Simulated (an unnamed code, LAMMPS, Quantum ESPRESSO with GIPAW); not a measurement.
# From local structure to NMR parameters in Si6Al4BaO19

The model is an aluminosilicate glass of 30 atoms, Si6Al4BaO19, relaxed by DFT.

| atom | surroundings | further | mean bond (Å) | bridge angle (°) |
| --- | --- | --- | --- | --- |
| Al7 | Al[4] | next 2 Al, 3 Si (an anion bridges three) (a shared edge) | 1.830 | 148 |
| Al8 | Al[4] | next 2 Al, 2 Si | 1.766 | 127 |
| Al9 | Al[4] | next 2 Al, 3 Si (an anion bridges three) (a shared edge) | 1.795 | 138 |
| Al10 | Al[4] | next 2 Al, 2 Si | 1.763 | 129 |

Q: Estimate the NMR parameters of these atoms (PBE; GIPAW shieldings, PAW field gradients).

Reference lines, from the same functional and files: 27Al: δ = (560.1 − σ) / 0.902, zero at aqueous Al3+, fitted to 7 measured sites in Al2O3, Al2PO4(OH)3, Al2SiO5, AlOOH, AlPO4 and Na2Al2B2O7, with a scatter of 4.0 ppm (standard error over the points kept). Those crystals were relaxed in atoms and cell by the unnamed code on the PAW set used for this model (soft_1). The σ that goes into the line is σ_iso plus the shape term of a spherical sample, 7.9 ppm here. Of the shifts, some of 27Al (fitted from 12.6 to 70.3 ppm) lie beyond the fitted range, where the error can exceed the scatter.

σ_iso holds no macroscopic shape term. C_Q is for 27Al.

| atom | σ_iso (ppm) | span (ppm) | δ_iso (ppm) | C_Q (MHz) | η_Q |
| --- | --- | --- | --- | --- | --- |
| Al7 | 501.6 | 136.1 | 56.1 | 17.95 | 0.72 |
| Al8 | 485.1 | 23.8 | 74.3 | 6.20 | 0.82 |
| Al9 | 490.1 | 100.4 | 68.8 | 18.91 | 0.48 |
| Al10 | 484.3 | 52.0 | 75.2 | -5.96 | 0.67 |

The shares of structural units belong to this one small cell, cooled at 100 K/ps, and are not those of a real glass; strain and the lack of motion tend to raise C_Q of tetrahedral and modifier sites. In tests on four oxide crystals this set-up gave field gradients 4 to 9 % above those of a second PAW code at oxygen, and 6 % below at Al in corundum. Spin-orbit coupling is missing, which matters for the heavy atoms and their light neighbours. The k mesh (2×2×2, shifted) is coarse and was not converged for this cell. The reference line of 27Al has a scatter of 4.0 ppm.

Wall times in the study that this comes from, which may hold more runs than are used here (PBE, BaAl4Si6O19, 30 atoms, k-mesh 2×2×2), on shared hosts:

| program | run | cutoff | hardware | wall time |
| --- | --- | --- | --- | --- |
| unnamed code | SCF and fields at the nuclei | 420 eV | 4 threads of Arm Neoverse V2 | 11 s |

Each time is that of one step. Some steps read the files of earlier runs, which need not all be listed here.

[Hosts, paths, dates, database ids (printed as entryN), source tags and the programs' standing remarks are cut or masked in the printed files.]

[Where a shifted k mesh is named, it is that of the shielding runs; field gradients and relaxations by the unnamed code can have run on the unshifted mesh.]

[This study's Quantum ESPRESSO runs used a patched development version (8.0dev).]
